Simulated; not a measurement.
**Cr chain started as a strip of triangles: period, moment and channels by functional**

How many channels does the Cr chain started as a strip of triangles carry, and how sure is the answer?

Main program and level: unnamed code; DFT PBE, plane waves, PAW; relaxation of a chain's period, in the first sound run; inputs show where later runs differ.

In doubt: warnings of the run leave room for a lower electronic state, so energies may not be the lowest and differences between runs may mislead.

## Step 1: Starting point

The cell holds 2 atoms: 2 Cr. Cell: a = 9.000 Å, b = 7.500 Å, c = 2.720 Å, α = 90.0°, β = 90.0°, γ = 90.0°. Vacuum lies along a and b. The structure's axis is c.

## Step 2: Relaxation of atoms and period, level PBE, cutoff 420 eV

Band widths follow the bond lengths, so the chain is relaxed first. The atoms and the third cell vector are free; the box across stays fixed as vacuum. Moments are seeded so that a magnetic state can form if it lies lower. A Fermi-Dirac smearing is set since the result may be a metal. The pressure printed is a third of the stress's trace over the whole box, vacuum included; only the stress along the axis is relaxed.

input.yaml reads:

```yaml
crystal:
  lattice:
    - [9.0, 0.0, 0.0]
    - [0.0, 7.5, 0.0]
    - [0.0, 0.0, 2.72023]
  atoms:
    - { symbol: Cr, position: [0.370884444, 0.5, 0.0], spin: 5.0 }
    - { symbol: Cr, position: [0.629115556, 0.5, 0.5], spin: 5.0 }
magnetization:
  spin_polarized: true
kpoints:
  mp_grid: { grid: [1, 1, 30] }
scf:
  occupations: { method: fermi_dirac, width: 0.05 }
hamiltonian:
  xc: pbe
relax:
  cell: { fix: [a, b, alpha, beta, gamma] }
  max_steps: 60
```

Started as:

```bash
$ dft run input.yaml --threads 4 --pin off --max-ram 8192MiB --backend cpu --events-out ev --progress --plain --runs-dir out
```

Numbers of over 12 decimals in the logs are rounded to 6 here.

The program printed:

```text
Engine: dft, aarch64-unknown-linux-gnu
Pseudopotentials: kind: paw
Pseudopotential: Cr, paw, valence charge 14, recommended cutoff 420 eV (normal), Cr.paw
Functional definition: PBE
  parameter kappa = 0.804
  parameter beta = 0.066725
  exchange = pbe_x(kappa = kappa, mu = beta*pi^2/3)
  correlation = pbe_c(beta = beta)
Crystal: 2 atoms, lattice volume = 183.616 Å³
Basis set: ecut = 420 eV, 3635 PW (Γ), exchange–correlation on 128×108×40 points (8 copies of the dense FFT grid, shifted against one another)
Bands: 23, of which v1, the nominal top of the filled ones, is band 14 counted from 1 (13 counted from 0)
Symmetry: 8 space group operations
Space group: Pmma (ITA 51), of the structure as read, at distance tolerance 5.7e-5 Å
Magnetic group: BNS 51.289 (UNI 387), of the structure as read, at distance tolerance 5.7e-5 Å
k-points: 16 of 30
Non-local potential: Cr, projectors of the file, l = 0: 3, l = 1: 2, l = 2: 3, l = 3: 1
PAW form: soft (Blöchl's): semilocal exchange-correlation on the pseudo side does not see the compensation charge
PAW one-centre angular grid: Cr, 590 points (default); XC on 64 Gauss nodes
Initial density: superposition of atomic densities (neutral atoms: chi_scale 0, normalization atom)
Starting moments: Σ|m| = 10 μB on 2 of 2 sites
Initial wavefunctions: pseudopotential atomic-orbital guess
Functional: x = pbe(κ = 0.804, μ = 0.219515), c = pbe(β = 0.066725)
SCF iter   1: F=—  HF=-6749.296191 eV  |F-HF|=—  |Δ(HF+E_count)|=         —  Δρ=1.58e-2 (↑1.58e-2 ↓1.00e-2)  dr2=1.40e0  dr2_m=1.76e-1  M=9.590 μB ∫|m|=9.590 μB  β_m=0.30  ethr=3.10e-3  ⟨swp⟩=6.0  Hψ=3322  notcnv=0
Mixer restart at iter 1: flushing history
preconditioner: auto → LDOS  [metal: Δε(μ)=0.069 eV  Ē_g=4.683 eV  σ=0.050 eV  W_gap=0.32  n_scr=20 (ndim 8)  ℏωp=9.5 eV  f_vac=0.585  D(μ)=1.82/eV (n_scr^D=8)]
spin=Collinear: LDOS preconditioning applied to the charge; magnetization (m = ρ↑ − ρ↓) channel mixes plain (no charge-response kernel on spin).
SCF iter   2: F=—  HF=-6749.139956 eV  |F-HF|=—  |Δ(HF+E_count)|=   1.56e-1  Δρ=9.42e-3 (↑9.42e-3 ↓6.67e-3)  dr2=4.18e-1  dr2_m=6.83e-2  M=9.690 μB ∫|m|=9.690 μB  β_m=0.48  ethr=3.10e-3  ⟨swp⟩=2.4  Hψ=1373  notcnv=0  defer=51
SCF iter   3: F=—  HF=-6749.212244 eV  |F-HF|=—  |Δ(HF+E_count)|=   7.23e-2  Δρ=4.37e-3 (↑4.37e-3 ↓3.27e-3)  dr2=3.23e-2  dr2_m=1.77e-2  M=9.669 μB ∫|m|=9.670 μB  β_m=0.67  ethr=1.49e-3  ⟨swp⟩=2.0  Hψ=1146  notcnv=0  defer=51
SCF iter   4: F=—  HF=-6749.297297 eV  |F-HF|=—  |Δ(HF+E_count)|=         —  Δρ=2.35e-3 (↑2.35e-3 ↓2.26e-3)  dr2=4.61e-3  dr2_m=8.16e-3  M=9.491 μB ∫|m|=9.491 μB  β_m=0.67  ethr=1.15e-4  ⟨swp⟩=2.2  Hψ=1483  notcnv=0  defer=51
Mixer restart at iter 4: flushing history
SCF iter   5: F=—  HF=-6749.300695 eV  |F-HF|=—  |Δ(HF+E_count)|=   3.40e-3  Δρ=9.42e-4 (↑8.42e-4 ↓9.42e-4)  dr2=3.90e-4  dr2_m=1.16e-3  M=9.481 μB ∫|m|=9.481 μB  β_m=0.81  ethr=1.65e-5  ⟨swp⟩=2.5  Hψ=1247  notcnv=0  defer=51
SCF iter   6: F=—  HF=-6749.303333 eV  |F-HF|=—  |Δ(HF+E_count)|=   2.64e-3  Δρ=9.84e-4 (↑9.84e-4 ↓6.38e-4)  dr2=1.45e-3  dr2_m=9.40e-4  M=9.434 μB ∫|m|=9.435 μB  β_m=0.81  ethr=1.39e-6  ⟨swp⟩=2.0  Hψ=1341  notcnv=0  defer=51
SCF iter   7: F=—  HF=-6749.303233 eV  |F-HF|=—  |Δ(HF+E_count)|=   9.95e-5  Δρ=3.08e-4 (↑3.08e-4 ↓5.82e-5)  dr2=1.43e-4  dr2_m=4.63e-5  M=9.436 μB ∫|m|=9.436 μB  β_m=0.66  ethr=1.39e-6  ⟨swp⟩=2.0  Hψ=1336  notcnv=0  defer=51
SCF iter   8: F=—  HF=-6749.303198 eV  |F-HF|=—  |Δ(HF+E_count)|=   3.49e-5  Δρ=4.79e-5 (↑3.87e-5 ↓4.79e-5)  dr2=3.94e-6  dr2_m=2.41e-6  M=9.434 μB ∫|m|=9.434 μB  β_m=0.83  ethr=5.10e-7  ⟨swp⟩=2.1  Hψ=998  notcnv=0  defer=51
SCF iter   9: F=—  HF=-6749.303210 eV  |F-HF|=—  |Δ(HF+E_count)|=   1.19e-5  Δρ=1.21e-5 (↑8.40e-6 ↓1.21e-5)  dr2=2.43e-7  dr2_m=1.49e-7  M=9.431 μB ∫|m|=9.432 μB  β_m=0.91  ethr=1.41e-8  ⟨swp⟩=2.4  Hψ=1166  notcnv=0  defer=51
SCF iter  10: F=—  HF=-6749.303211 eV  |F-HF|=—  |Δ(HF+E_count)|=   6.90e-7  Δρ=2.56e-6 (↑1.82e-6 ↓2.56e-6)  dr2=9.64e-9  dr2_m=5.89e-9  M=9.431 μB ∫|m|=9.431 μB  β_m=0.96  ethr=8.68e-10  ⟨swp⟩=2.8  Hψ=1237  notcnv=0  defer=51
SCF iter  11: F=-6749.303211 eV  HF=-6749.303211 eV  |F-HF|=6.63e-10  |Δ(HF+E_count)|=   4.31e-8  Δρ=7.84e-7 (↑7.84e-7 ↓3.22e-7)  dr2=1.53e-9  dr2_m=2.63e-10  M=9.431 μB ∫|m|=9.431 μB  ethr=3.44e-11  ⟨swp⟩=1.7  Hψ=2164  notcnv=0
SCF 1 converged in 11 iterations: F = -6749.303211 eV  dr2 = 1.53e-9
  greatest PAW one-centre occupation: 1.000 electrons in one spin orbital (limit 2), on the Cr atom at site 1 (counted from 0), in its partial waves of l = 0
relax step   1: F+E_penalty+E_count = -6749.30321094 eV  Δ(F+E_penalty+E_count) = +0.000e0 eV  max|allowed force component| = 7.022e-1 eV/Å  Δτ_max = 0.0000 Å  P = +1.005 GPa  Ω = 183.616 Å³  fix = [a, b, alpha, beta, gamma]  reactions: a +1.518, b -0.199 GPa  (11 SCF iters, dr2 threshold 1.00e-7 eV, accepted)
Crystal: 2 atoms, lattice volume = 187.916 Å³
Basis set: ecut = 420 eV, 3687 PW (Γ), exchange–correlation on 128×108×40 points (8 copies of the dense FFT grid, shifted against one another)
Initial density: handed on by an earlier stage of this run
Starting moments: Σ|m| = 10 μB on 2 of 2 sites; this step starts from the density that it was given
Initial wavefunctions: those handed on with the density
iter 1 solved again at ethr=1.62e-4 eV; its pass at ethr=3.10e-3 eV (dr2=4.54e-2 eV) is discarded
SCF iter   1: F=—  HF=-6749.300301 eV  |F-HF|=—  |Δ(HF+E_count)|=         —  Δρ=1.32e-2 (↑1.32e-2 ↓1.15e-2)  dr2=4.57e-2  dr2_m=2.57e-1  M=9.766 μB ∫|m|=9.766 μB  β_m=0.30  ethr=1.62e-4  ⟨swp⟩=1.1  Hψ=3907  notcnv=0
preconditioner: auto → LDOS  [metal: Δε(μ)=0.045 eV  Ē_g=4.099 eV  σ=0.050 eV  W_gap=0.21  n_scr=20 (ndim 8)  ℏωp=9.4 eV  f_vac=0.605  D(μ)=2.10/eV (n_scr^D=10)]
spin=Collinear: LDOS preconditioning applied to the charge; magnetization (m = ρ↑ − ρ↓) channel mixes plain (no charge-response kernel on spin).
SCF iter   2: F=—  HF=-6749.342405 eV  |F-HF|=—  |Δ(HF+E_count)|=   4.21e-2  Δρ=8.88e-3 (↑8.88e-3 ↓8.11e-3)  dr2=1.42e-2  dr2_m=1.22e-1  M=9.744 μB ∫|m|=9.744 μB  β_m=0.59  ethr=1.62e-4  ⟨swp⟩=2.4  Hψ=1169  notcnv=0
SCF iter   3: F=—  HF=-6749.395029 eV  |F-HF|=—  |Δ(HF+E_count)|=   5.26e-2  Δρ=1.36e-3 (↑1.36e-3 ↓1.06e-3)  dr2=2.12e-3  dr2_m=2.10e-3  M=9.745 μB ∫|m|=9.745 μB  β_m=0.56  ethr=5.09e-5  ⟨swp⟩=2.0  Hψ=1457  notcnv=0
SCF iter   4: F=—  HF=-6749.395323 eV  |F-HF|=—  |Δ(HF+E_count)|=   2.94e-4  Δρ=2.01e-4 (↑2.01e-4 ↓1.60e-4)  dr2=6.59e-5  dr2_m=2.71e-5  M=9.736 μB ∫|m|=9.736 μB  β_m=0.73  ethr=7.57e-6  ⟨swp⟩=2.5  Hψ=1272  notcnv=0
[...]
SCF iter   5: F=—  HF=-6749.401598 eV  |F-HF|=—  |Δ(HF+E_count)|=   6.86e-6  Δρ=1.30e-5 (↑1.30e-5 ↓7.79e-6)  dr2=1.15e-7  dr2_m=1.64e-7  M=9.780 μB ∫|m|=9.780 μB  β_m=0.90  ethr=4.88e-9  ⟨swp⟩=2.1  Hψ=1229  notcnv=0
SCF iter   6: F=-6749.401598 eV  HF=-6749.401598 eV  |F-HF|=1.08e-8  |Δ(HF+E_count)|=   5.02e-7  Δρ=4.89e-6 (↑4.89e-6 ↓4.79e-6)  dr2=7.77e-8  dr2_m=3.38e-8  M=9.780 μB ∫|m|=9.780 μB  ethr=4.11e-10  ⟨swp⟩=2.2  Hψ=2469  notcnv=0
SCF 3 converged in 6 iterations: F = -6749.401598 eV  dr2 = 7.77e-8
relax step   3: F+E_penalty+E_count = -6749.40159830 eV  Δ(F+E_penalty+E_count) = -6.046e-3 eV  max|allowed force component| = 1.640e-2 eV/Å  Δτ_max = 0.0036 Å  P = +0.022 GPa  Ω = 190.278 Å³  energy of the carried Pulay correction = -3.749e-4 eV  fix = [a, b, alpha, beta, gamma]  reactions: a +0.090, b -0.225 GPa  (6 SCF iters, dr2 threshold 2.00e-7 eV, accepted)
[...]
relax step   4: F+E_penalty+E_count = -6749.40234635 eV  Δ(F+E_penalty+E_count) = -7.480e-4 eV  max|allowed force component| = 1.991e-3 eV/Å  Δτ_max = 0.0040 Å  P = -0.030 GPa  Ω = 191.370 Å³  energy of the carried Pulay correction = -4.351e-4 eV  fix = [a, b, alpha, beta, gamma]  reactions: a +0.119, b -0.226 GPa  (6 SCF iters, dr2 threshold 9.93e-8 eV, accepted)
Initial wavefunctions: pseudopotential atomic-orbital guess (no wavefunctions were taken with the density)
iter 1 solved again at ethr=4.57e-7 eV; its pass at ethr=3.10e-3 eV (dr2=1.28e-4 eV) is discarded
SCF iter   1: F=—  HF=-6749.398195 eV  |F-HF|=—  |Δ(HF+E_count)|=         —  Δρ=1.72e-4 (↑1.72e-4 ↓7.54e-5)  dr2=8.08e-5  dr2_m=5.18e-6  M=9.789 μB ∫|m|=9.789 μB  β_m=0.65  ethr=4.57e-7  ⟨swp⟩=3.0  Hψ=5135  notcnv=0
preconditioner: auto → LDOS  [metal: Δε(μ)=0.029 eV  Ē_g=4.079 eV  σ=0.050 eV  W_gap=0.14  n_scr=10 (ndim 8)  ℏωp=9.3 eV  f_vac=0.604  D(μ)=2.07/eV (n_scr^D=10)]
spin=Collinear: LDOS preconditioning applied to the charge; magnetization (m = ρ↑ − ρ↓) channel mixes plain (no charge-response kernel on spin).
SCF iter   2: F=—  HF=-6749.401629 eV  |F-HF|=—  |Δ(HF+E_count)|=   3.43e-3  Δρ=6.51e-5 (↑6.51e-5 ↓3.00e-5)  dr2=1.87e-5  dr2_m=1.12e-6  M=9.787 μB ∫|m|=9.787 μB  β_m=0.40  ethr=2.89e-7  ⟨swp⟩=2.8  Hψ=1342  notcnv=0
SCF iter   3: F=—  HF=-6749.401878 eV  |F-HF|=—  |Δ(HF+E_count)|=   2.50e-4  Δρ=5.18e-5 (↑5.18e-5 ↓2.44e-5)  dr2=4.79e-6  dr2_m=5.12e-7  M=9.787 μB ∫|m|=9.787 μB  β_m=0.70  ethr=6.69e-8  ⟨swp⟩=1.9  Hψ=905  notcnv=0
SCF iter   4: F=—  HF=-6749.402980 eV  |F-HF|=—  |Δ(HF+E_count)|=   1.10e-3  Δρ=1.55e-5 (↑1.55e-5 ↓6.84e-6)  dr2=1.55e-6  dr2_m=7.51e-8  M=9.787 μB ∫|m|=9.788 μB  β_m=0.85  ethr=1.71e-8  ⟨swp⟩=2.9  Hψ=1334  notcnv=0
SCF iter   5: F=—  HF=-6749.403139 eV  |F-HF|=—  |Δ(HF+E_count)|=   1.58e-4  Δρ=4.27e-6 (↑4.27e-6 ↓1.87e-6)  dr2=6.61e-8  dr2_m=4.55e-9  M=9.788 μB ∫|m|=9.788 μB  β_m=0.86  ethr=5.55e-9  ⟨swp⟩=2.8  Hψ=1263  notcnv=0
SCF iter   6: F=—  HF=-6749.403140 eV  |F-HF|=—  |Δ(HF+E_count)|=   1.03e-6  Δρ=3.29e-6 (↑3.29e-6 ↓8.32e-7)  dr2=1.94e-8  dr2_m=5.67e-9  M=9.788 μB ∫|m|=9.788 μB  β_m=0.69  ethr=2.36e-10  ⟨swp⟩=2.8  Hψ=1278  notcnv=0
SCF iter   7: F=—  HF=-6749.403140 eV  |F-HF|=—  |Δ(HF+E_count)|=   5.10e-9  Δρ=5.02e-7 (↑5.02e-7 ↓2.32e-7)  dr2=7.81e-10  dr2_m=1.41e-10  M=9.788 μB ∫|m|=9.788 μB  β_m=0.78  ethr=6.94e-11  ⟨swp⟩=2.4  Hψ=1061  notcnv=0
SCF iter   8: F=—  HF=-6749.403112 eV  |F-HF|=—  |Δ(HF+E_count)|=   2.78e-5  Δρ=7.54e-7 (↑7.54e-7 ↓5.32e-7)  dr2=2.05e-9  dr2_m=3.00e-10  M=9.788 μB ∫|m|=9.788 μB  β_m=0.78  ethr=2.79e-12  ⟨swp⟩=4.3  Hψ=1828  notcnv=0
SCF iter   9: F=—  HF=-6749.403112 eV  |F-HF|=—  |Δ(HF+E_count)|=   2.99e-8  Δρ=5.59e-7 (↑5.59e-7 ↓3.97e-7)  dr2=1.16e-9  dr2_m=1.77e-10  M=9.788 μB ∫|m|=9.788 μB  β_m=0.89  ethr=2.79e-12  ⟨swp⟩=2.1  Hψ=973  notcnv=0
SCF iter  10: F=—  HF=-6749.403112 eV  |F-HF|=—  |Δ(HF+E_count)|=   4.02e-8  Δρ=5.04e-8 (↑5.04e-8 ↓3.14e-8)  dr2=2.13e-11  dr2_m=1.23e-12  M=9.788 μB ∫|m|=9.788 μB  β_m=0.86  ethr=2.79e-12  ⟨swp⟩=3.3  Hψ=1164  notcnv=0
SCF iter  11: F=—  HF=-6749.403112 eV  |F-HF|=—  |Δ(HF+E_count)|=  5.19e-10  Δρ=1.91e-8 (↑1.64e-8 ↓1.91e-8)  dr2=5.61e-13  dr2_m=3.72e-13  M=9.788 μB ∫|m|=9.788 μB  β_m=0.93  ethr=1.00e-12  ⟨swp⟩=1.9  Hψ=885  notcnv=0
SCF iter  12: F=-6749.403112 eV  HF=-6749.403112 eV  |F-HF|=2.73e-12  |Δ(HF+E_count)|=  1.82e-11  Δρ=2.16e-8 (↑2.16e-8 ↓7.80e-9)  dr2=6.53e-13  dr2_m=3.26e-13  M=9.788 μB ∫|m|=9.788 μB  ethr=1.00e-12  ⟨swp⟩=3.6  Hψ=2384  notcnv=0
SCF 5 converged in 12 iterations: F = -6749.403112 eV  dr2 = 6.53e-13
relax step   5: F+E_penalty+E_count = -6749.40311195 eV  Δ(F+E_penalty+E_count) = -7.656e-4 eV  max|allowed force component| = 2.142e-3 eV/Å  Δτ_max = 0.0000 Å  P = -0.020 GPa  Ω = 191.370 Å³  fix = [a, b, alpha, beta, gamma]  reactions: a +0.123, b -0.221 GPa  stress off target by 3.88e-2 GPa on what of the cell is left free  SCF on the basis re-selected at this cell (its energy is not comparable with the rows above)  (12 SCF iters)
basis re-selected at this cell: Δ(F+E_penalty+E_count) = -7.656e-4 eV, ΔP = +0.010 GPa vs the last step (what re-selecting the basis moved, of the pressure what is left beyond the Pulay correction that the steps carried, after the strain that the cell walked since its last selection, with what the two solves' SCF thresholds leave and, on support functions, any second-order correction that the steps lacked; it is no m [...]
WARN: an SCF from antiferromagnetic starting moments (-5.00, 5.00 Bohr magnetons, atom by atom) was not made, by what the run has read of turns of its moments that order reads lower: the deck asks for what bars it, or types moments that do (magnetization.spin_polarized, in the input reference, names some of the keys), or the run goes by scf.lower_state_search: light, the default, which as a rule tries one only behind [...]
SCF converged after 12 iterations
Magnetization: 9.7877 μB (18.8938 up, 9.1062 down)
Absolute magnetization: 9.7878 μB (∫|ρ↑−ρ↓|)
Spin contamination: 0.0071 ħ² per cell (⟨S²⟩ above its minimum at these occupations)
Per-site moments (μB) at R_I (Å): [(4.089553, 1.169481), (4.089553, 1.169481)]
Free energy (F): -6749.403112 eV
Harris-Foulkes:  -6749.403112 eV  (|F-HF|=2.73e-12)
Internal energy: -6749.385739 eV  (E = F + TS)
E sigma→0 (E₀):  -6749.394425 eV
Entropy (-TS):   -0.017373 eV (-8.687 meV/atom)
Fermi energy:    -0.665612 eV
--- Per-component energies (eV) ---
  E_band       = -814.491362
  E_kinetic    = 681.051853
  E_local      = -7646.561513  (includes V_loc(G=0)·N_el)
  E_nonlocal   = 177.328081
  E_hartree    = 3409.799179
  E_xc         = -270.417863
  E_vxc        = -344.103050  (∫ρ·V_xc dr)
  E_paw        = -2405.171395  (= ΣΔE_a)
  E_vpaw       = -501.805746  (= ΣTr[D̂ρ^β])
  E_aug_tail   = 0.000729  (compensation charges beyond the density's cutoff)
  E_ewald      = -695.414809
  E_smearing   = -0.017373  (= −TS)
  E_closure    = 0.000000  (closes the sum)
  Σ components = -6749.403112   (vs F -6749.403112, Δ=0.00e0)
--- Forces (eV/Å), atoms counted from 1 ---
  atom   1  Cr     0.00214249     0.00000000     0.00000000
  atom   2  Cr    -0.00214249     0.00000000     0.00000000
  max |Σ_I F_I| component: 4.34e-19 eV/Å
--- Stress (GPa, compression-positive) ---
        0.122629       0.000000       0.000000
        0.000000      -0.220853       0.000000
        0.000000       0.000000       0.038813
  P = ⅓ Tr σ = -0.0198 GPa (-0.198 kbar)
--- Relaxed structure (4 steps of the walk, 4 accepted, 1 SCFs on fresh bases) ---
  F+E_penalty+E_count = -6749.40311195 eV   max|allowed force component| = 2.142e-3 eV/Å   (the final SCF, on the basis selected at the relaxed cell)
  cell:  # Å, volume = 191.3697 Å³
    - [9.0, 0.0, 0.0]
    - [0.0, 7.5, 0.0]
    - [0.0, 0.0, 2.835107]
  atoms:
    - { symbol: Cr, position: [0.360841, 0.5, 0.0] }
    - { symbol: Cr, position: [0.639159, 0.5, 0.5] }
```

Wall time 13 s (4 threads of Arm Neoverse V1, shared host); peak memory 0.52 GiB.

Relaxation path:

| step | energy less that of the first step (eV) | largest force component (eV/Å) | pressure (GPa) | volume (Å³) |
| --- | --- | --- | --- | --- |
| 1 | 0.0000 | 0.7022 | 1.01 | 183.62 |
| 2 | -0.0923 | 0.0173 | 0.20 | 187.92 |
| 3 | -0.0984 | 0.0164 | 0.02 | 190.28 |
| 4 | -0.0991 | 0.0020 | -0.03 | 191.37 |
| 5* | -0.0999 | 0.0021 | -0.02 | 191.37 |

Relaxation steps marked * repeat the geometry before them on a plane-wave basis chosen anew for their cell, so energy and pressure can jump there.

The run keeps the 8 symmetry operations that it works with, so distortions that break them were not tested.

| cell as run | before | after | change |
| --- | --- | --- | --- |
| c (Å) | 2.720 | 2.835 | +4.2 % |

The atoms that moved most (Å, along periodic axes as changes of fractional coordinates times the final cell, across vacuum about the mean position):

| atom | dx | dy | dz | length |
| --- | --- | --- | --- | --- |
| Cr1 | -0.090 | 0.000 | 0.000 | 0.090 |
| Cr2 | 0.090 | 0.000 | 0.000 | 0.090 |

Final coordinates:

```xyz
2
Lattice="9.0000 0.0000 0.0000 0.0000 7.5000 0.0000 0.0000 0.0000 2.8351" Properties=species:S:1:pos:R:3
Cr    3.2476    3.7500    0.0000
Cr    5.7524    3.7500    1.4176
```

This step gave:

| Quantity | Value |
| --- | --- |
| energy at zero smearing | -6749.3944 eV |
| total moment | 9.788 μB |
| absolute moment | 9.788 μB |
| cell length along the wire | 2.835 Å |

Site moment by atom:

| atom | site moment (μB) |
| --- | --- |
| Cr1 | 4.09 |
| Cr2 | 4.09 |

The cell's length comes to 2.835 Å with an absolute moment of 9.79 μB a cell.

(Part 1 of 4 ends here.)

[Logs are printed without paths, hosts, clocks, repeated set-up lines and the standing remarks that a program may print on its own settings, such as how far it seeks lower states.]

[Hosts, paths, dates, database ids (printed as entryN), source tags and the programs' standing remarks are cut or masked in the printed files.]
